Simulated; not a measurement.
# Simulated STM of 1T-CoBrI, 2 layers, AA, part 4 of 4

Aim: Tersoff-Hamann images and vacuum spectra of 1T-CoBrI, 2 layers, AA.

Plane-wave DFT, r2SCAN-D4, built-in PAW (the session's first sound run).

So far, decay constant at -1.5 V (Å⁻¹): step 3 (band densities for the images, r2SCAN-D4) 1.51; step 4 (another functional: hamiltonian.xc = "pbe") 1.42.

## Step 5: Another functional: hamiltonian.xc = "lda"

This step: plane-wave DFT, LDA, built-in PAW; Tersoff-Hamann images, but for the change named below.

The geometry is kept and the functional is LDA; other changes against the main runs: but for the change named below files, cutoff 500 → 420 and no dispersion term, which doesn't act on the electrons.

input.yaml reads:

```yaml
crystal:
  lattice:
    - [3.8904510876, 0.0, 0.0]
    - [-1.9452255438, 3.3692294741, 0.0]
    - [0.0, 0.0, 26.3936558314]
  atoms:
    - { symbol: I, position: [0.6666666667, 0.3333333333, 0.3220470879], spin: 0.16 }
    - { symbol: Co, position: [0.0, 0.0, 0.3832579958], spin: 2.54 }
    - { symbol: Br, position: [0.3333333333, 0.6666666667, 0.4344026535], spin: 0.13 }
    - { symbol: I, position: [0.6666666667, 0.3333333333, 0.5655762568], spin: -0.16 }
    - { symbol: Co, position: [0.0, 0.0, 0.6266858722], spin: -2.55 }
    - { symbol: Br, position: [0.3333333333, 0.6666666667, 0.6779529121], spin: -0.13 }
magnetization:
  spin_polarized: true
kpoints:
  mp_grid: { grid: [18, 18, 1] }
hamiltonian:
  xc: lda
scf:
  occupations: { method: fermi_dirac, width: 0.05 }
  convergence: { dr2_threshold: 1.0e-09 }
  n_extra_bands: 13
efield:
  axis: 3
  dipole_correction: true
  ramp_position: 0.97
  ramp_width: 0.06
output:
  band_densities: [{ e_range: [-1.5, 0] }, { e_range: [0, 1.5] }]
  write_potential: true
  write_density: true
  volumetric_format: npy
```

Started as:

```bash
> dft run input.yaml --threads 4 --pin off --max-ram 12288MiB --backend cpu --events-out ev --progress --plain --runs-dir out
```

Numbers of over 12 decimals in the logs are rounded to 6 here.

Output:

```text
[...]
Crystal: 6 atoms, lattice volume = 345.963 Å³
Basis set: ecut = 420 eV, 6821 PW (Γ)
Bands: 54, of which v1, the nominal top of the filled ones, is band 41 counted from 1 (40 counted from 0)
Symmetry: 6 space group operations
k-points: 37 of 324 (time reversal used)
[...]
Starting moments: Σ|m| = 5.67 μB on 6 of 6 sites
[...]
SCF iter  28: F=-30224.648184 eV  HF=-30224.648184 eV  |F-HF|=5.82e-11  |Δ(HF+E_count)|=  1.82e-11  Δρ=3.18e-8 (↑3.18e-8 ↓3.05e-8)  dr2=1.87e-11  dr2_m=1.52e-12  M=-0.007 μB ∫|m|=5.680 μB  ethr=1.00e-12  p=-0.037 e·Å  D=-1.95e-2 V/Å  ΔV_dip=0.51 eV  dr2_dipole=5.04e-12  V_vac-E_F(+/−)=6.01/5.50 eV  ⟨swp⟩=1.0  Hψ=8288  notcnv=0
SCF 1 converged in 28 iterations: F = -30224.648184 eV  dr2 = 1.87e-11
[...]
SCF converged after 28 iterations
[...]
Magnetization: -0.0075 μB (40.9963 up, 41.0037 down)
Absolute magnetization: 5.6797 μB (∫|ρ↑−ρ↓|, with the PAW one-centre terms)
[...]
Per-site moments (μB) at R_I (Å): [(0.186834, 1.141314), (2.269562, 1.080988), (0.167685, 1.080988), (-0.183071, 1.140670), (-2.272776, 1.081675), (-0.175682, 1.081675)]
Free energy (F): -30224.648184 eV
[...]
Internal energy: -30224.527855 eV  (E = F + TS)
E sigma→0 (E₀):  -30224.588020 eV
Entropy (-TS):   -0.120329 eV (-20.055 meV/atom)
Fermi energy:    0.041516 eV
Dipole field:    D = -0.019454 V/Å  (p = -0.037195 e·Å, saw-weighted, corrected)
Work function:   Φ+ = 6.0121 eV   Φ− = 5.4986 eV
[...]
--- Band table (eV; the first three rows and the last of 74) ---
  k-point 0 ↑: bands = [... 37 lower, -0.3119, -0.3119, -0.0472, 0.1324, 0.1324, 1.4522, 1.4522, 3.1707, ... 9 higher]
  k-point 1 ↑: bands = [... 37 lower, -0.2789, -0.2506, -0.0029, 0.0079, 0.1093, 1.3542, 1.4332, 3.3085, ... 9 higher]
  k-point 2 ↑: bands = [... 37 lower, -0.3267, -0.2658, -0.1409, 0.0502, 0.0986, 1.1433, 1.3857, 3.6627, ... 9 higher]
  k-point 36 ↓: bands = [... 37 lower, -0.8486, -0.4267, -0.1506, -0.0104, 0.0896, 0.8313, 1.1978, 4.1230, ... 9 higher]
--- Band densities, each state counted as filled ---
  window                                       electrons  max residual (eV)  cut levels
  e_range: [-1.5, 0]                 4.966049 + 5.021605             9.8e-8           0
  e_range: [0, 1.5]                  2.845679 + 2.845679             3.0e-4           0
```

Run time: 2.3 min. Hardware: 4 threads of Arm Neoverse V1, shared host; peak memory 1.7 GiB.

Numbers from this step:

```
energy at zero smearing        : -30224.5880 eV
total moment                   : -0.007452 μB
site moments                   : 0.1868, 2.270, 0.1677, -0.1831, -2.273, -0.1757 μB
work function, upper face      : 6.012 eV
work function, lower face      : 5.499 eV
dipole along the normal        : -0.03719 e·Å
decay constant at -1.5 V       : 1.434 Å⁻¹
decay constant at +1.5 V       : 1.288 Å⁻¹
step between the vacuum levels : 0.5135 eV
```

Tip height over the top atom over a1 and a2. Constant current at the density 1.523e-05 e/Å^3, sample bias -1.5 V.

Ten even steps from '_' (3.34 Å) to '@' (3.68 Å):
```
______..::::--==++++**************++++==--::::..______
____..::----==++******########******++==----::..______
__..::----==++****######%%######****++==----::..______
..::----==++**####%%%%%%%%%%%%####**++==----::..______
::::--==++**####%%%%@@@@@@%%%%####**++==--::::........
::--==++**##%%%%@@@@@@@@@@@@%%%%##**++==--::::......::
--==++**####%%@@@@@@@@@@@@@@%%####**++==--::........::
==++****##%%@@@@@@@@@@@@@@@@%%##****++==--::......::--
==++**##%%%%@@@@@@@@@@@@@@%%%%##**++==--::::....::::--
++****##%%@@@@@@@@@@@@@@@@%%##****++==--::......::--==
++**####%%@@@@@@@@@@@@@@%%####**++==--::........::--==
++**##%%%%@@@@@@@@@@@@%%%%##**++==--::::......::::--==
++**####%%%%@@@@@@%%%%####**++==--::::........::::--==
++**####%%%%%%%%%%%%####**++==----::....__....::----==
++****######%%######****++==----::..________..::----==
++******########******++==----::..__________..::----==
++++**************++++==--::::..____________..::::--==
==++++++++++++++++====--::::..______________..::::--==
==================----::::....____________....::::----
------------------::::......______________......::::--
::::------::::::::::..........________..........::::::
::::::::::::::......................................::
........................::::::::::::::::..............
__________........::::::::::------::::::::::........__
__________......::::--------------------::::......____
__________..::::----==================----::::..______
________..::::--====++++++++++++++++====--::::..______
```
Columns: a1 from 0 to 0.963; rows upwards: a2 from 0 to 0.963.

Tip height over the top atom over a1 and a2. Constant current at the density 1.175e-05 e/Å^3, sample bias -1.5 V, tip polarisation 0.4 along the up spin.

Ten even steps from '0' (3.34 Å) to '9' (3.68 Å):
```
000122345566666665543221000
001233456667777666543321000
012334566778887766543321000
123345677888888776543321000
223456778899988776543221111
234567889999998876543221112
345677899999998776543211112
456678999999998766543211123
456788999999988765432211223
566789999999987665432111234
567889999999887654322112234
567889999998876543221112234
567888999888765443211112344
567788888877654432111112344
566777877766544321100112344
566677776665443211000112344
556666666554332110000112334
455555555443221100000112234
444444444332211000000112233
333333333222111000001112223
223332222211111111111111222
222222211111111111111111112
111111111112222222222111111
000001111222233333222211110
000001112233344443332211100
000001223344444444433221000
000012234455555555443221000
```
Columns: a1 from 0 to 0.963; rows upwards: a2 from 0 to 0.963.

Tip height over the top atom over a1 and a2. Constant current at the density 1.202e-05 e/Å^3, sample bias +1.5 V.

Values in Å, 12 rows by 16 columns, each cell a mean:
```
3.39 3.41 3.44 3.48 3.51 3.54 3.56 3.57 3.56 3.55 3.53 3.50 3.46 3.43 3.40 3.38
3.42 3.45 3.49 3.53 3.57 3.59 3.60 3.60 3.59 3.57 3.54 3.50 3.46 3.43 3.40 3.40
3.46 3.50 3.54 3.58 3.61 3.63 3.63 3.63 3.61 3.58 3.54 3.50 3.46 3.43 3.42 3.43
3.50 3.54 3.58 3.61 3.63 3.64 3.64 3.63 3.60 3.57 3.52 3.48 3.45 3.43 3.43 3.46
3.53 3.57 3.60 3.63 3.64 3.64 3.63 3.61 3.58 3.54 3.49 3.46 3.43 3.43 3.45 3.48
3.54 3.57 3.60 3.62 3.62 3.62 3.60 3.57 3.54 3.50 3.46 3.43 3.42 3.43 3.46 3.50
3.53 3.56 3.58 3.59 3.59 3.57 3.55 3.52 3.49 3.45 3.42 3.41 3.41 3.43 3.46 3.50
3.51 3.53 3.54 3.54 3.53 3.52 3.49 3.47 3.44 3.41 3.40 3.39 3.41 3.43 3.46 3.48
3.47 3.48 3.49 3.48 3.47 3.46 3.44 3.43 3.41 3.40 3.40 3.40 3.41 3.43 3.44 3.46
3.43 3.43 3.43 3.43 3.43 3.43 3.43 3.43 3.42 3.42 3.42 3.42 3.42 3.43 3.43 3.43
3.40 3.40 3.40 3.41 3.42 3.44 3.45 3.46 3.46 3.46 3.46 3.45 3.44 3.42 3.41 3.40
3.38 3.39 3.40 3.43 3.45 3.48 3.50 3.51 3.51 3.51 3.50 3.48 3.45 3.42 3.40 3.38
```
Columns: a1 from 0 to 0.963; rows upwards: a2 from 0 to 0.963.

Tip height over the top atom over a1 and a2. Constant current at the density 1.670e-05 e/Å^3, sample bias +1.5 V, tip polarisation 0.4 along the up spin.

Values in Å, 12 rows by 16 columns, each cell a mean:
```
3.39 3.41 3.44 3.48 3.51 3.54 3.56 3.57 3.56 3.55 3.53 3.50 3.46 3.42 3.40 3.38
3.42 3.45 3.49 3.53 3.57 3.59 3.60 3.60 3.59 3.57 3.54 3.50 3.46 3.43 3.40 3.40
3.46 3.50 3.54 3.58 3.61 3.63 3.63 3.63 3.61 3.58 3.54 3.50 3.46 3.43 3.42 3.43
3.50 3.54 3.58 3.61 3.63 3.64 3.64 3.63 3.60 3.57 3.52 3.48 3.45 3.43 3.43 3.46
3.53 3.57 3.60 3.63 3.64 3.64 3.63 3.61 3.58 3.54 3.49 3.46 3.43 3.43 3.45 3.48
3.54 3.57 3.60 3.62 3.62 3.62 3.60 3.57 3.54 3.50 3.46 3.43 3.42 3.43 3.46 3.50
3.53 3.56 3.58 3.59 3.59 3.57 3.55 3.52 3.49 3.45 3.42 3.41 3.41 3.43 3.46 3.50
3.51 3.53 3.54 3.54 3.53 3.52 3.49 3.47 3.44 3.41 3.40 3.39 3.41 3.43 3.46 3.48
3.47 3.48 3.49 3.48 3.47 3.46 3.44 3.43 3.41 3.40 3.40 3.40 3.41 3.43 3.44 3.46
3.43 3.43 3.43 3.43 3.43 3.43 3.43 3.43 3.42 3.42 3.42 3.42 3.42 3.43 3.43 3.43
3.40 3.40 3.40 3.41 3.42 3.44 3.45 3.46 3.46 3.46 3.46 3.45 3.44 3.42 3.41 3.40
3.38 3.38 3.40 3.43 3.45 3.48 3.50 3.51 3.51 3.51 3.50 3.48 3.45 3.42 3.40 3.38
```
Columns: a1 from 0 to 0.963; rows upwards: a2 from 0 to 0.963.

Site moment by atom:

```
atom  site moment (μB)
  I1              0.19
 Co2              2.27
 Br3              0.17
  I4             -0.18
 Co5             -2.27
 Br6             -0.18
```

The work function of the upper face is 6.01 eV.

## Step 6: Varying the input

This step: plane-wave DFT, r2SCAN-D4, built-in PAW; Tersoff-Hamann images.

A run with a changed input: it repeats the earlier run that gave the images with kpoints.mp_grid.grid from [18, 18, 1] to [5, 5, 1]; its output block differs too.

Changes to input.yaml since step 5:

```diff
@@ -15,5 +15,6 @@
 kpoints:
-  mp_grid: { grid: [18, 18, 1] }
+  mp_grid: { grid: [5, 5, 1] }
 hamiltonian:
-  xc: lda
+  xc: r2scan
+  dispersion: d4
 scf:
```

Output:

```text
[...]
Crystal: 6 atoms, lattice volume = 345.963 Å³
Basis set: ecut = 500 eV, 8731 PW (Γ), exchange–correlation on 120×120×800 points (64 copies of the dense FFT grid, shifted against one another)
Bands: 54, of which v1, the nominal top of the filled ones, is band 41 counted from 1 (40 counted from 0)
Symmetry: 6 space group operations
k-points: 5 of 25 (time reversal used)
[...]
Starting moments: Σ|m| = 5.67 μB on 6 of 6 sites
[...]
SCF iter  22: F=-30907.922801 eV  HF=-30907.922801 eV  |F-HF|=1.16e-10  |Δ(HF+E_count)|=  2.55e-11  Δρ=3.24e-8 (↑2.15e-8 ↓3.24e-8)  dr2=9.19e-12  dr2_τ=5.42e-14  dr2_m=6.56e-13  M=-0.000 μB ∫|m|=6.101 μB  ethr=1.00e-12  p=-0.045 e·Å  D=-2.37e-2 V/Å  ΔV_dip=0.62 eV  dr2_dipole=4.63e-13  V_vac-E_F(+/−)=5.83/5.21 eV  ⟨swp⟩=3.7  Hψ=1350  notcnv=0
SCF 1 converged in 22 iterations: F = -30907.922801 eV  dr2 = 9.19e-12
[...]
Symmetry: 2 space group operations
k-points: 9 of 25 (time reversal used)
[...]
SCF iter   1: F=—  HF=-30907.922801 eV  |F-HF|=—  |Δ(HF+E_count)|=         —  Δρ=3.32e-7 (↑3.29e-7 ↓3.32e-7)  dr2=3.74e-10  dr2_τ=1.19e-11  dr2_m=1.64e-10  M=-0.000 μB ∫|m|=6.101 μB  ethr=1.00e-12  p=-0.045 e·Å  D=-2.37e-2 V/Å  ΔV_dip=0.62 eV  dr2_dipole=4.89e-13  V_vac-E_F(+/−)=5.83/5.21 eV  ⟨swp⟩=1.7  Hψ=4415  notcnv=0
[...]
SCF converged after 22 iterations
[...]
Magnetization: -0.0000 μB (41.0000 up, 41.0000 down)
Absolute magnetization: 6.0970 μB (∫|ρ↑−ρ↓|, with the PAW one-centre terms)
[...]
Per-site moments (μB) at R_I (Å): [(0.159902, 1.141314), (2.543964, 1.080988), (0.129055, 1.080988), (-0.157328, 1.140670), (-2.545582, 1.081675), (-0.130390, 1.081675)]
Free energy (F): -30907.922801 eV
[...]
Internal energy: -30907.922690 eV  (E = F + TS)
E sigma→0 (E₀):  -30907.922745 eV
Entropy (-TS):   -0.000111 eV (-0.019 meV/atom)
Fermi energy:    0.348370 eV
Dipole field:    D = -0.023676 V/Å  (p = -0.045267 e·Å, saw-weighted, corrected)
Work function:   Φ+ = 5.8340 eV   Φ− = 5.2091 eV
[...]
--- Band table (eV; the first three rows and the last of 10) ---
  k-point 0 ↑: bands = [... 37 lower, -0.6116, -0.6116, -0.2667, -0.2667, 1.0856, 2.3433, 2.3433, 3.7523, ... 9 higher]
  k-point 1 ↑: bands = [... 37 lower, -1.1426, -0.9541, -0.4902, -0.4525, 1.2158, 1.8838, 2.1614, 4.6355, ... 9 higher]
  k-point 2 ↑: bands = [... 37 lower, -1.1379, -1.0071, -0.6268, -0.4141, 1.1180, 2.0077, 2.0839, 3.6837, ... 9 higher]
  k-point 4 ↓: bands = [... 37 lower, -1.0441, -1.0058, -0.8430, -0.6852, 0.7433, 1.4457, 1.8050, 4.4968, ... 9 higher]
--- Band densities, each state counted as filled ---
  window                                       electrons  max residual (eV)  cut levels
  e_range: [-1.5, 0]                 3.520000 + 3.520000             1.2e-6           0
  e_range: [0, 1.5]                  1.480000 + 2.680000             1.7e-4           0
```

It took 67 s on 4 threads; peak memory 1.7 GiB; 4.4 min of CPU time.

```
                                                     quantity  this run  earlier run  difference
                                dipole along the normal (e·Å)  -0.04527     -0.04517     -9.7e-5
                               decay constant at -1.5 V (Å⁻¹)     1.504        1.510     -0.0058
               corrugation at -1.5 V, setpoint from 3.5 Å (Å)    0.3951       0.4087      -0.014
corrugation at -1.5 V, setpoint from 3.5 Å, polarised tip (Å)    0.3585       0.3566      0.0019
                               decay constant at +1.5 V (Å⁻¹)     1.268        1.267      1.4e-4
               corrugation at +1.5 V, setpoint from 3.5 Å (Å)    0.4657       0.4886      -0.023
```

What moves beyond 0.01 in its unit (for the dipole 0.5 % and 5e-5 e·Å, for corrugations under 0.1 Å a tenth of their size): corrugation at +1.5 V, setpoint from 3.5 Å (-0.0229 Å) and corrugation at -1.5 V, setpoint from 3.5 Å (-0.0136 Å).

The change shows in the results, which are not taken further.

## Step 7: Varying the input

This step: plane-wave DFT, r2SCAN-D4, built-in PAW; Tersoff-Hamann images, but for the change named below.

Another changed input: it repeats the earlier run that gave the images with kpoints.mp_grid.shift to [0.5, 0.5, 0.0], hamiltonian.xc from r2scan to pbe and kpoints.mp_grid.grid from [18, 18, 1] to [9, 9, 1]; its output block differs too.

Changes to input.yaml since step 6:

```diff
@@ -15,5 +15,5 @@
 kpoints:
-  mp_grid: { grid: [5, 5, 1] }
+  mp_grid: { grid: [9, 9, 1], shift: [0.5, 0.5, 0.0] }
 hamiltonian:
-  xc: r2scan
+  xc: pbe
   dispersion: d4
```

Output:

```text
Warning: crystal.symmetry: narrowed to the stabiliser of the k-point mesh — unitary ops 6 → 2; excluded 4 operations that carry a point of the 9×9×1 mesh (shift [0.5, 0.5, 0]) off the mesh (the run samples exactly the mesh kpoints.mp_grid names, as under crystal.symmetry.detect: false, and its converged state has the mesh's symmetry, not the crystal's; ε∞, the Born charges and the force constants of a linear response (`dielectric:` by the response, `phonons.method: dfpt`) are averaged over those of the crystal's operations that the state keeps within a tolerance, where `mesh_tensors`, `unaveraged_element` or `gamma_mean_max_change_ev_ang2` stands beside them; [rest of the remark cut]
[...]
Crystal: 6 atoms, lattice volume = 345.963 Å³
Basis set: ecut = 420 eV, 6821 PW (Γ)
Bands: 54, of which v1, the nominal top of the filled ones, is band 41 counted from 1 (40 counted from 0)
Symmetry: 2 space group operations
k-points: 25 of 81 (time reversal used)
[...]
Starting moments: Σ|m| = 5.67 μB on 6 of 6 sites
[...]
SCF iter  19: F=-30846.940867 eV  HF=-30846.940867 eV  |F-HF|=7.17e-10  |Δ(HF+E_count)|=  1.67e-10  Δρ=3.65e-7 (↑1.18e-7 ↓3.65e-7)  dr2=6.86e-10  dr2_m=7.43e-11  M=-0.011 μB ∫|m|=5.913 μB  ethr=1.19e-12  p=-0.031 e·Å  D=-1.64e-2 V/Å  ΔV_dip=0.43 eV  dr2_dipole=6.65e-11  V_vac-E_F(+/−)=5.75/5.32 eV  ⟨swp⟩=13.2  Hψ=13308  notcnv=0
SCF 1 converged in 19 iterations: F = -30846.940867 eV  dr2 = 6.86e-10
[...]
SCF converged after 19 iterations
Magnetization: -0.0107 μB (40.9947 up, 41.0053 down)
Absolute magnetization: 5.9116 μB (∫|ρ↑−ρ↓|, with the PAW one-centre terms)
[...]
Per-site moments (μB) at R_I (Å): [(0.180067, 1.141314), (2.383870, 1.080988), (0.154235, 1.080988), (-0.176308, 1.140670), (-2.391560, 1.081675), (-0.160843, 1.081675)]
Free energy (F): -30846.940867 eV
[...]
Internal energy: -30846.920209 eV  (E = F + TS)
E sigma→0 (E₀):  -30846.930538 eV
Entropy (-TS):   -0.020658 eV (-3.443 meV/atom)
Fermi energy:    0.305249 eV
Dipole field:    D = -0.016413 V/Å  (p = -0.031380 e·Å, saw-weighted, corrected)
Work function:   Φ+ = 5.7522 eV   Φ− = 5.3190 eV
[...]
--- Band table (eV; the first three rows and the last of 50) ---
  k-point 0 ↑: bands = [... 37 lower, -0.3494, -0.2202, -0.0399, 0.2432, 0.5770, 1.7051, 1.8660, 3.9524, ... 9 higher]
  k-point 1 ↑: bands = [... 37 lower, -0.5983, -0.3347, -0.0377, 0.0553, 0.6448, 1.4334, 1.7062, 4.6463, ... 9 higher]
  k-point 2 ↑: bands = [... 37 lower, -0.5888, -0.3442, -0.0451, 0.0402, 0.6029, 1.4623, 1.6212, 4.2853, ... 9 higher]
  k-point 24 ↓: bands = [... 37 lower, -0.4315, -0.2850, 0.0296, 0.0439, 0.4476, 1.6019, 1.6758, 3.6252, ... 9 higher]
--- Band densities, each state counted as filled ---
  window                                       electrons  max residual (eV)  cut levels
  e_range: [-1.5, 0]                 4.716049 + 4.716049             2.7e-6           0
  e_range: [0, 1.5]                  2.925926 + 2.950617             5.0e-4           0
```

The job ended after 64 s (4 threads; peak memory 1.4 GiB; 4.2 min of CPU time).

```
                                                     quantity  this run  earlier run  difference
                                dipole along the normal (e·Å)  -0.03138     -0.04517       0.014
                                            total moment (μB)  -0.01068     -3.87e-7      -0.011
                               decay constant at -1.5 V (Å⁻¹)     1.417        1.510      -0.092
               corrugation at -1.5 V, setpoint from 3.5 Å (Å)    0.3513       0.4087      -0.057
corrugation at -1.5 V, setpoint from 3.5 Å, polarised tip (Å)    0.3458       0.3566      -0.011
                               decay constant at +1.5 V (Å⁻¹)     1.231        1.267      -0.037
               corrugation at +1.5 V, setpoint from 3.5 Å (Å)    0.2828       0.4886       -0.21
```

What moves beyond 0.01 in its unit (for the dipole 0.5 % and 5e-5 e·Å, for corrugations under 0.1 Å a tenth of their size): dipole along the normal (+0.0138 e·Å), corrugation at +1.5 V, setpoint from 3.5 Å (-0.206 Å), decay constant at -1.5 V (-0.0921 Å⁻¹), corrugation at -1.5 V, setpoint from 3.5 Å (-0.0574 Å) and decay constant at +1.5 V (-0.0365 Å⁻¹), among others.

The change shows in the results, which are not taken further.

## Step 8: Results

```yaml
filled_states_sample_bias_minus_1_v_setpoint_the_mean_density_at_3p5_a: corrugation 0.40 Å, highest over Br
filled_states_sample_bias_minus_1p5_v_setpoint_the_mean_density_at_3p5_a: corrugation 0.41 Å, highest over Br
filled_states_sample_bias_minus_2p5_v_setpoint_the_mean_density_at_3p5_a: corrugation 0.39 Å, highest over Br
empty_states_sample_bias_plus_1_v_setpoint_the_mean_density_at_3p5_a: corrugation 0.44 Å, highest over Br
empty_states_sample_bias_plus_1p5_v_setpoint_the_mean_density_at_3p5_a: corrugation 0.49 Å, highest over Br
empty_states_sample_bias_plus_2p5_v_setpoint_the_mean_density_at_3p5_a: corrugation 0.25 Å, highest over Br
```

The bright spots lie over Br in the filled states and over Br in the empty states, with corrugations from 0.25 to 0.49 Å. Between 3 and 5 Å the density falls as exp(−2κz) with κ from 1.21 to 1.51 Å⁻¹, so the current drops by a factor of 11 to 20 per ångström. A spin-polarised tip changes the corrugation; over all biases run the largest change is from 0.41 to 0.36 Å. Biases count from the Fermi level of the run, which lies in the gap, so windows that don't reach a band edge give no image. The Tersoff-Hamann model takes an s-wave tip and leaves out forces between tip and sample. The magnetic order is the one reached from the typed start; other orders were not compared. Spin-orbit coupling is left out, which matters for the bands of elements this heavy.

[Logs are printed without paths, hosts, clocks, repeated set-up lines and the standing remarks that a program may print on its own settings, such as how far it seeks lower states.]

[Hosts, paths, dates, database ids (printed as entryN), source tags and the programs' standing remarks are cut or masked in the printed files.]
